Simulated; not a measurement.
# A bimetallic surface: Li on W(110), one layer, both faces

How do strain and neighbours shift the levels in Li on W(110), one layer, both faces? Spin–orbit coupling is left out of the bands unless a step names it.

Program: an electronic-structure code. Level of theory: DFT, PBE, plane-wave PAW, default files, scalar-relativistic. Results are calculated unless marked as measured.

This is a report of a sequence of runs, with most program output left out.

## 1. Set-up

The cell holds 5 atoms: 5 W. Cell: a = 3.170 Å, b = 2.745 Å, c = 22.966 Å, α = 90.0°, β = 90.0°, γ = 54.7°. It derives from W. Vacuum lies along c.

Structure file:

```cif
data_structure
_symmetry_space_group_name_H-M 'P 1'
_symmetry_Int_Tables_number 1
_cell_length_a 3.1700
_cell_length_b 2.7453
_cell_length_c 22.9661
_cell_angle_alpha 90.000
_cell_angle_beta 90.000
_cell_angle_gamma 54.736
_cell_volume 163.19
loop_
_atom_site_label
_atom_site_type_symbol
_atom_site_fract_x
_atom_site_fract_y
_atom_site_fract_z
_atom_site_occupancy
W1 W 0.00000 0.00000 0.69520 1
W2 W 0.50000 0.00000 0.59760 1
W3 W 0.00000 0.00000 0.50000 1
W4 W 0.50000 0.00000 0.40240 1
W5 W 0.00000 0.00000 0.30480 1
```

## 2. The clean face

The clean face is the reference for what the added atoms change.

input.yaml

```yaml
crystal:
  lattice:
    - [3.17, 0.0, 0.0]
    - [1.585, 2.2415284964, 0.0]
    - [0.0, 0.0, 22.9661139854]
  atoms:
    - { symbol: W, position: [0.0, 0.0, 0.695203115] }
    - { symbol: W, position: [0.5, 0.0, 0.597601558] }
    - { symbol: W, position: [0.0, 0.0, 0.5] }
    - { symbol: W, position: [0.5, 0.0, 0.402398442] }
    - { symbol: W, position: [0.0, 0.0, 0.304796885] }
kpoints:
  mp_grid: { grid: [18, 18, 1] }
scf:
  occupations: { method: fermi_dirac, width: 0.05 }
  n_extra_bands: 12
hamiltonian:
  xc: pbe
  pseudopotentials: { kind: paw }
output:
  forces: true
  write_potential: true
  volumetric_format: []
  dos:
    projected: true
    de: 0.05
    e_range: [-30, 12]
    method: { smearing: { sigma: 0.1, scheme: gaussian } }
relax:
  f_tol: 0.03
  max_steps: 50
  constraints: [{ sites: [2] }]
```

The run is started by

```console
dft run input.yaml --threads 4 --pin off --max-ram 14336MiB --backend cpu --events-out ev --progress --plain --runs-dir out
```

Run time: 34 s. Hardware: 4 threads of Arm Neoverse V2, shared host; peak memory 0.89 GiB.

The steps of the relaxation:

```
step  energy less that of the first step (eV)  largest force component (eV/Å)
   1                                   0.0000                          0.6344
   2                                   0.1157                          1.5020
   3                                  -0.0295                          0.1322
   4                                  -0.0313                          0.0209
   5                                  -0.0313                          0.0211
```

Relaxation step 2 was tried and not accepted.

The run keeps the 8 symmetry operations that it works with, so distortions that break them were not tested.

The atoms that moved most (Å):

| atom | dx | dy | dz | length |
| --- | --- | --- | --- | --- |
| W5 | 0.000 | 0.000 | 0.030 | 0.030 |
| W1 | 0.000 | 0.000 | -0.030 | 0.030 |
| W2 | 0.000 | 0.000 | 0.027 | 0.027 |
| W4 | 0.000 | 0.000 | -0.027 | 0.027 |

Final coordinates:

```xyz
5
Lattice="3.1700 0.0000 0.0000 1.5850 2.2415 0.0000 0.0000 0.0000 22.9661" Properties=species:S:1:pos:R:3
W     0.0000    0.0000   15.9363
W     1.5850    0.0000   13.7514
W     0.0000    0.0000   11.4831
W     1.5850    0.0000    9.2147
W     0.0000    0.0000    7.0298
```

This step gave:

* free energy: -51921.2146 eV
* energy at zero smearing: -51921.1986 eV
* smearing term TS: 0.03203 eV
* Fermi energy: 8.607 eV
* symmetry operations: 8
* zero of energy: Fermi level
* share of occupied states in no projected shell: 0.0224 of the occupied states in the window
* DOS at the Fermi level: 3.967 states/eV/cell
* work function, upper face: 4.811 eV
* work function, lower face: 4.811 eV

From the Fermi level. The planar mean, electrostatic potential by z:

```
z (Å)  planar mean, electrostatic potential (eV)
  0.0                                       4.81
  0.5                                       4.81
  1.0                                       4.81
  1.5                                       4.81
  2.0                                       4.81
  2.5                                       4.81
  3.0                                       4.81
  3.5                                       4.80
  4.0                                       4.76
  4.5                                       4.65
  5.0                                       4.27
  5.5                                       2.98
  6.0                                      -1.18
  6.5                                      -13.2
  7.0                                      -21.6
  7.5                                      -14.9
  8.0                                      -3.93
  8.5                                      -8.70
  9.0                                      -20.6
  9.5                                      -19.5
 10.0                                      -6.86
 10.5                                      -3.39
 11.0                                      -14.8
 11.5                                      -22.1
 12.0                                      -13.9
 12.5                                      -3.04
 13.0                                      -7.69
 13.5                                      -20.1
 14.0                                      -20.0
 14.5                                      -7.81
 15.0                                      -4.33
 15.5                                      -15.8
 16.0                                      -21.4
 16.5                                      -12.3
 17.0                                     -0.743
 17.5                                       3.13
 18.0                                       4.31
 18.5                                       4.66
 19.0                                       4.77
 19.5                                       4.80
 20.0                                       4.81
 20.5                                       4.81
 21.0                                       4.81
 21.5                                       4.81
 22.0                                       4.81
 22.5                                       4.81
```

Recipe: projected DOS times atomic cross section and asymmetry factor (linear light, 0° from the polarisation), occupied states only, Fermi edge at 20 K, a Lorentzian width of 0.05 eV growing by 0.08 eV per eV of binding energy, and a resolution of 0.15 eV. Each atom is damped by exp[−depth/(λ cos θ)], θ = 0° from the normal, λ from the universal curve. Curves are cut 10 eV under the photon energy, above any shell that the free atom's threshold puts out of reach, or at the lower edge of the window: 10.9 eV at 21.2 eV, 10.9 eV at 40.8 eV, 10.9 eV at 1486.7 eV and 10.9 eV at 5414.7 eV. Matrix elements of the solid and inelastic losses aren't modelled, nor non-dipole terms, which matter above 3 keV.

How the area divides among the shells (%):

```csv
shell,21.2 eV,40.8 eV,1486.7 eV,5414.7 eV
W 6s,0.1,0.1,3.6,8.7
W 5d,99.5,99.8,96.1,90.6
```

At the Fermi level the DOS is 3.97 states/eV a cell, and on the broadened curves W 5d holds 82 % of the total there.

## 3. Relaxation

System of this step: Li2W3. The cell holds 20 atoms: 8 Li and 12 W. Cell: a = 6.340 Å, b = 5.491 Å, c = 22.966 Å, α = 90.0°, β = 90.0°, γ = 54.7°. It derives from W. How the cell was made: overlayer; added: Li; how: one layer, both faces. Regions: L1, 4 atoms (4 Li); L2, 4 atoms (4 W); L3, 4 atoms (4 W); rest, 8 atoms (4 W and 4 Li). Vacuum lies along c.

The cut or typed positions aren't at rest, and spectra shift with geometry, so the relaxation comes first. 4 atoms are held to stand for the bulk.

input.yaml

```yaml
crystal:
  lattice:
    - [6.34, 0.0, 0.0]
    - [3.17, 4.4830569927, 0.0]
    - [0.0, 0.0, 22.9661139854]
  atoms:
    - { symbol: Li, position: [0.0, 0.0, 0.695203115] }
    - { symbol: Li, position: [0.5, 0.0, 0.695203115] }
    - { symbol: Li, position: [0.0, 0.5, 0.695203115] }
    - { symbol: Li, position: [0.5, 0.5, 0.695203115] }
    - { symbol: W, position: [0.75, 0.5, 0.597601558] }
    - { symbol: W, position: [0.25, 0.5, 0.597601558] }
    - { symbol: W, position: [0.75, 0.0, 0.597601558] }
    - { symbol: W, position: [0.25, 0.0, 0.597601558] }
    - { symbol: W, position: [0.0, 0.0, 0.5] }
    - { symbol: W, position: [0.5, 0.0, 0.5] }
    - { symbol: W, position: [0.0, 0.5, 0.5] }
    - { symbol: W, position: [0.5, 0.5, 0.5] }
    - { symbol: W, position: [0.75, 0.5, 0.402398442] }
    - { symbol: W, position: [0.25, 0.5, 0.402398442] }
    - { symbol: W, position: [0.75, 0.0, 0.402398442] }
    - { symbol: W, position: [0.25, 0.0, 0.402398442] }
    - { symbol: Li, position: [0.0, 0.0, 0.304796885] }
    - { symbol: Li, position: [0.5, 0.0, 0.304796885] }
    - { symbol: Li, position: [0.0, 0.5, 0.304796885] }
    - { symbol: Li, position: [0.5, 0.5, 0.304796885] }
kpoints:
  mp_grid: { grid: [8, 8, 1] }
scf:
  occupations: { method: fermi_dirac, width: 0.05 }
  n_extra_bands: 16
hamiltonian:
  xc: pbe
  pseudopotentials: { kind: paw }
output:
  forces: true
  write_potential: true
  volumetric_format: []
relax:
  f_tol: 0.03
  max_steps: 45
  constraints: [{ sites: [8, 9, 10, 11] }]
```

The job ended after 60 s (4 threads; peak memory 2.5 GiB; 3.9 min of CPU time).

Step by step:

```
step  energy less that of the first step (eV)  largest force component (eV/Å)
   1                                   0.0000                          0.1543
   2                                   0.0574                          0.3952
   3                                  -0.0163                          0.0025
```

Relaxation step 2 was tried and not accepted.

Forces are held to the 32 operations that the run works with; a distortion that breaks them can't arise in this run.

The atoms that moved most (Å):

```csv
atom,dx,dy,dz,length
Li20,0.000,0.000,0.031,0.031
Li19,0.000,0.000,0.031,0.031
Li18,0.000,0.000,0.031,0.031
Li17,0.000,0.000,0.031,0.031
Li1,0.000,0.000,-0.031,0.031
Li2,0.000,0.000,-0.031,0.031
Li3,0.000,0.000,-0.031,0.031
Li4,0.000,0.000,-0.031,0.031
```

Numbers from this step:

```
free energy               : -126248.4895 eV
energy at zero smearing   : -126248.4231 eV
smearing term TS          : 0.1328 eV
Fermi energy              : 5.192 eV
symmetry operations       : 32
work function, upper face : 3.333 eV
work function, lower face : 3.333 eV
```

The relaxation ends 0.8 meV an atom lower, with a largest force component of 0.0025 eV/Å on the free atoms. Between step 2 and this run (20 atoms) the value for the work function, upper face moves from 4.81 eV to 3.33 eV (-31 %).

## 4. Layer-resolved bands, DOS and potential

The main run: bands along the zone's path, each state's share in the top and middle regions, the DOS and the planar potential. The cell holds 4 small cells, so the bands are unfolded.

input.yaml

```yaml
crystal:
  lattice:
    - [6.34, 0.0, 0.0]
    - [3.17, 4.4830569927, 0.0]
    - [0.0, 0.0, 22.9661139854]
  atoms:
    - { symbol: Li, position: [0.0, 0.0, 0.6938566602] }
    - { symbol: Li, position: [0.5, 0.0, 0.6938566602] }
    - { symbol: Li, position: [0.0, 0.5, 0.6938566602] }
    - { symbol: Li, position: [0.5, 0.5, 0.6938566602] }
    - { symbol: W, position: [0.75, 0.5, 0.5966583982] }
    - { symbol: W, position: [0.25, 0.5, 0.5966583982] }
    - { symbol: W, position: [0.75, 0.0, 0.5966583982] }
    - { symbol: W, position: [0.25, 0.0, 0.5966583982] }
    - { symbol: W, position: [0.0, 0.0, 0.5] }
    - { symbol: W, position: [0.5, 0.0, 0.5] }
    - { symbol: W, position: [0.0, 0.5, 0.5] }
    - { symbol: W, position: [0.5, 0.5, 0.5] }
    - { symbol: W, position: [0.75, 0.5, 0.4033416018] }
    - { symbol: W, position: [0.25, 0.5, 0.4033416018] }
    - { symbol: W, position: [0.75, 0.0, 0.4033416018] }
    - { symbol: W, position: [0.25, 0.0, 0.4033416018] }
    - { symbol: Li, position: [0.0, 0.0, 0.3061433398] }
    - { symbol: Li, position: [0.5, 0.0, 0.3061433398] }
    - { symbol: Li, position: [0.0, 0.5, 0.3061433398] }
    - { symbol: Li, position: [0.5, 0.5, 0.3061433398] }
kpoints:
  mp_grid: { grid: [8, 8, 1] }
scf:
  occupations: { method: fermi_dirac, width: 0.05 }
  n_extra_bands: 19
hamiltonian:
  xc: pbe
  pseudopotentials: { kind: paw }
output:
  forces: true
  write_potential: true
  volumetric_format: []
  dos:
    projected:
      site_lists:
        layer_1: [3, 2, 1, 0]
        layer_2: [4, 5, 6, 7]
        layer_3: [8, 9, 10, 11]
        other_layers: [12, 13, 14, 15, 16, 17, 18, 19]
    de: 0.05
    e_range: [-30, 12]
    method: { smearing: { sigma: 0.15, scheme: gaussian } }
  eigenstates:
    kpoints:
      - [0.0, 0.0, 0.0]
      - [-0.125, 0.0, 0.0]
      - [-0.25, 0.0, 0.0]
      - [-0.375, 0.0, 0.0]
      - [0.5, 0.0, 0.0]
      - [0.375, 0.0, 0.0]
      # [... 20 more points ...]
      - [-0.14285714, 0.14285714, 0.0]
      - [-0.07142857, 0.07142857, 0.0]
    e_range: [-8.0, 4.0]
    unfold:
      supercell_matrix: [[2, 0, 0], [0, 2, 0], [0, 0, 1]]
      layers:
        axis: 3
        edges: [0.131973, 0.427506, 0.427606, 0.572392, 0.572492, 0.868025]
```

The job ended after 56 s (4 threads; peak memory 2.8 GiB).

This step gave:

| Property | Result |
| --- | --- |
| share of occupied states in no projected shell | 0.0319 of the occupied states in the window |
| DOS at the Fermi level | 15.96 states/eV/cell |

A(k,E), total over k along the path and E. Zero: Fermi level.

Values in eV⁻¹, 12 rows by 16 columns, each cell a mean:
```
0.5 1.2 0.8 1.0 2.6 2.8 1.5 0.3 1.4 0.6 1.3 3.2 2.0 1.5 1.7 0.7
2.1 0.6 1.6 1.4 2.9 2.4 1.9 2.2 0.5 1.6 1.4 2.1 0.3 0.7 1.0 1.9
1.9 1.9 2.1 3.1 3.8 1.5 1.9 1.5 2.1 2.4 3.1 1.9 2.1 1.7 1.5 2.0
0.8 1.1 2.7 3.4 2.9 0.9 0.6 1.2 0.9 3.1 3.3 2.7 1.9 2.5 2.5 0.9
1.2 3.0 2.0 1.4 1.8 2.0 0.3 1.3 3.3 1.7 1.5 3.1 2.3 1.2 2.0 1.1
2.6 3.1 3.1 3.3 2.7 1.2 2.0 2.7 3.1 3.1 3.4 2.0 2.1 2.1 1.7 2.7
1.1 0.3 0.4 0.5 0.2 1.2 0.9 0.9 0.3 0.5 0.4 0.4 2.2 2.4 2.3 1.4
1.2 1.2 0.1 0.0 0.6 2.2 1.2 1.2 1.0 0.1 0.0 0.6 1.8 2.5 1.9 1.0
1.2 1.0 0.7 0.1 1.0 1.0 2.5 1.2 1.0 0.5 0.3 1.2 0.7 0.1 0.5 1.8
1.3 0.8 1.0 1.2 0.7 0.6 0.9 1.3 0.8 1.1 1.2 0.7 0.5 0.0 0.0 0.7
0.0 0.6 0.7 1.2 0.4 0.2 0.0 0.0 0.6 0.9 1.1 0.5 0.0 0.0 0.0 0.0
0.0 0.1 0.5 0.1 0.5 0.0 0.0 0.0 0.3 0.3 0.1 0.5 0.0 0.0 0.0 0.0
```
Columns: k along the path (Å⁻¹) from 0 to 6.15 (not evenly spaced); rows upwards: E (eV) from -7.7 to 1.71.

A(k,E), top over k along the path and E. Zero: Fermi level.

Ten even steps from '0' (0.00 eV⁻¹) to '9' (1.99 eV⁻¹), each cell a mean:
```
000410144541100130014553411520
300420024931420141003642021003
440032227533352013220500012034
043023246444106113335101200430
415336658401331623664446221224
441532342011343152334331498354
022024443112002103554432523510
202441123321010343103354422422
023644422430012454451544025200
014676586001102567567324341110
654224532411365422553233222246
110000000111110000100033212311
000000000131000000000001021120
332000000223333200000010221113
000100001221000110000111000100
011010000003301110000110000010
211210012000121112002200000002
000011210000000011220000000000
000021010100000003003000000000
000002420000000000331000000000
000000001000000000000000000000
000000000000000000000000000000
```
Columns: k along the path (Å⁻¹) from 0 to 6.15 (not evenly spaced); rows upwards: E (eV) from -7.7 to 1.71.

A(k,E), middle over k along the path and E. Zero: Fermi level.

Ten even steps from '_' (0.00 eV⁻¹) to '@' (2.70 eV⁻¹), each cell a mean:
```
______::..__::==::::====::____..::..__::::..::--++::--==::__
..____::______::::--==__::..____::______------::__....____..
::..____....::__::--..::::--..____......__--..____....__..::
__..____........::::--::..__..____......::::____::____....__
..__....::++**++====__......__....--++**--....::..________..
::::__::::--==##::....__..::::__::::--==++::..__..::....::..
__....__--######@@....______::..__==%%##%%::..::::......____
::__::==++..__..****______..__::====____..====--::....------
..----**::..____::::--____..--====..______%%++::____....____
__..++++::....====__::====__::**==::....--..::::....____..__
******--==--==::..--..::--****++--==--==--::::::::====******
++--__....::::____......--++::__....::..____==--==++@@**--++
____________________..______________________..++**@@%%....__
....::____________==--__......::____________::..@@%%**==__..
______::________::--**--______....________::::**--____++..__
..........____________****........________....--______::**..
@@++....::..__..::__==**##@@==....--____--..::..________--%%
..--::__..::--::____..____..==______----..__________________
____==____________==__________==__..____..__..______________
______--__....________________..::__....____________________
________________--________________________--________________
______..::______________________::..________________________
```
Columns: k along the path (Å⁻¹) from 0 to 6.15 (not evenly spaced); rows upwards: E (eV) from -7.7 to 1.71.

Peaks of A(k,E) at the labelled points: for each region the eleven nearest the zero at most, each over 6 % of that point's highest, and the highest may be left out; weight and spread sum the levels within three half widths or 0.3 eV, so near peaks share levels. Peaks of the spectral function, the first 40 of 134 rows:

```csv
point,weight on,E (eV),A (1/eV),weight near the peak,rms spread of levels (eV)
"(½,0)",total,-4.18,6.428,1,0
"(½,0)",total,-3.1,6.892,2,0.107
"(½,0)",total,-2.88,8.205,3,0.129
"(½,0)",total,-2.8,8.056,3,0.129
"(½,0)",total,-1.6,6.396,1,0
"(½,0)",total,-0.48,6.502,2,0.13
"(½,0)",total,-0.22,6.559,2,0.13
"(½,0)",total,0.7,6.621,2,0.14
"(½,0)",total,0.98,6.61,2,0.14
"(½,0)",top,-4.18,2.56,0.4,0
"(½,0)",top,-3.1,0.975,0.414,0.099
"(½,0)",top,-2.88,2.392,0.758,0.108
"(½,0)",top,-2.8,2.635,0.758,0.108
"(½,0)",top,-1.6,1.743,0.272,0
"(½,0)",top,-0.48,2.542,0.808,0.13
"(½,0)",top,-0.22,2.727,0.808,0.13
"(½,0)",top,0.7,2.284,0.712,0.139
"(½,0)",top,0.98,2.423,0.712,0.139
"(½,0)",middle,-4.18,1.303,0.199,0
"(½,0)",middle,-3.1,4.938,1.17,0.103
"(½,0)",middle,-2.88,3.416,1.482,0.131
"(½,0)",middle,-2.8,2.778,1.482,0.131
"(½,0)",middle,-1.6,2.908,0.456,0
"(½,0)",middle,-0.48,1.415,0.383,0.128
"(½,0)",middle,-0.22,1.103,0.383,0.128
"(½,0)",middle,0.7,2.052,0.575,0.139
"(½,0)",middle,0.98,1.758,0.575,0.139
Γ,total,-2.56,11.49,2,0.017
Γ,total,-1.94,6.508,1,0
Γ,total,-1.2,6.573,1,0
Γ,total,-0.9,6.752,2,0.141
Γ,total,-0.62,6.679,2,0.141
Γ,total,-0.18,7.592,2,0.056
Γ,total,-0.08,7.397,2,0.056
Γ,total,0.56,6.454,1,0
Γ,top,-2.56,5.191,0.909,0.017
Γ,top,-1.94,2.925,0.452,0
Γ,top,-1.2,1.982,0.304,0
Γ,top,-0.9,1.172,0.488,0.133
Γ,top,-0.62,2.13,0.488,0.133
```

The DOS has structure finer than the step of the table below, so its rows give means over 0.5 eV, whole bins alone (the curve runs from -10.5 to 1.43 eV). Peaks (eV: height): total -4.28: 12.7, -2.88: 28.1, -0.28: 16.6; W 5d -4.28: 10.2, -2.88: 25.7; W 6s -7.47: 1.11, -5.28: 3.23, -3.08: 0.884, -1.48: 1.32; Li 2s -2.48: 2.95, -0.07: 2.67; W 6p* 0.42: 1.92.

* holds the states left over by the projection beside any projected weight of its own, shared among the starred shells. Table of DOS by E, zero at the Fermi level; means over each step; values in states/eV/cell:

```
E (eV)   total     W 5d    W 6s   Li 2s    W 6p*   Li 2p*
  -9.5       0        0       0       0        0        0
  -9.0  0.0109   1.1e-4  0.0104  3.1e-4   9.0e-5   4.0e-6
  -8.5   0.518  0.00588   0.491  0.0148  0.00571   2.0e-4
  -8.0   0.818   0.0147   0.766  0.0229   0.0144   3.6e-4
  -7.5   0.948   0.0361   0.863  0.0251   0.0231   5.4e-4
  -7.0    1.09   0.0916   0.935  0.0312   0.0305   8.8e-4
  -6.5    1.88    0.252    1.47  0.0994   0.0487  0.00196
  -6.0    2.99    0.774    2.00   0.137   0.0760  0.00408
  -5.5    6.14     3.25    2.58   0.186    0.109  0.00892
  -5.0    9.21     6.22    2.62   0.212    0.136   0.0146
  -4.5    10.6     8.34    1.93   0.170    0.171   0.0231
  -4.0    9.74     8.03    1.39   0.141    0.151   0.0272
  -3.5    5.97     5.02   0.701   0.112    0.107   0.0265
  -3.0    21.8     19.9   0.765   0.696    0.369    0.114
  -2.5    18.0     14.8   0.535    2.21    0.344    0.131
  -2.0    15.5     13.0   0.776    1.11    0.408    0.171
  -1.5    16.7     13.5    1.21    1.14    0.558    0.264
  -1.0    14.2     10.7    1.15    1.38    0.613    0.329
  -0.5    15.7     11.2    1.05    1.91    0.989    0.595
   0.0    15.4     9.92    1.08    2.29     1.27    0.808
   0.5    10.9     6.03   0.751    1.26     1.74     1.14
   1.0    8.84     5.86   0.470    1.16    0.820    0.530
```

This run's widths, added to any smearing of the DOS itself: Gaussian 0.35 eV, Lorentzian 0.1 eV plus 0.05 an eV of depth. Intensity against binding energy, zero at the Fermi level; values in % of the maximum within 13 eV:

```csv
binding energy (eV),21.2 eV,60 eV,1486.7 eV,5950 eV
-1.0,1.45,1.46,1.46,1.49
-0.5,3.11,3.16,3.12,3.19
0.0,32.9,33.6,32.7,33.5
0.5,62.0,63.0,62.0,63.2
1.0,61.9,62.4,62.1,63.4
1.5,74.0,74.6,74.4,75.5
2.0,73.3,74.0,73.4,73.9
2.5,83.3,84.0,82.8,82.9
3.0,92.7,92.5,93.0,93.1
3.5,39.8,39.6,40.4,41.2
4.0,42.9,42.6,44.0,45.7
4.5,42.7,42.2,44.3,46.7
5.0,32.3,32.0,34.3,37.5
5.5,18.7,18.6,20.7,24.1
6.0,7.45,7.57,9.04,11.8
6.5,3.44,3.58,4.67,6.82
7.0,1.88,1.99,2.78,4.34
7.5,1.17,1.25,1.90,3.18
8.0,0.809,0.881,1.43,2.50
8.5,0.590,0.636,0.992,1.69
9.0,0.442,0.457,0.584,0.830
9.5,0.355,0.360,0.417,0.526
10.0,0.295,0.299,0.334,0.401
```

(Part 1 of 2 ends here.)

[Logs are printed without paths, hosts, clocks, repeated set-up lines and the standing remarks that a program may print on its own settings, such as how far it seeks lower states.]

[Hosts, paths, dates, database ids (printed as entryN), source tags and the programs' standing remarks are cut or masked in the printed files.]

[Maps of the electrostatic potential energy from the program leave out the sawtooth potential of an applied field or a dipole correction, so their vacuum need not be flat; work functions include it.]
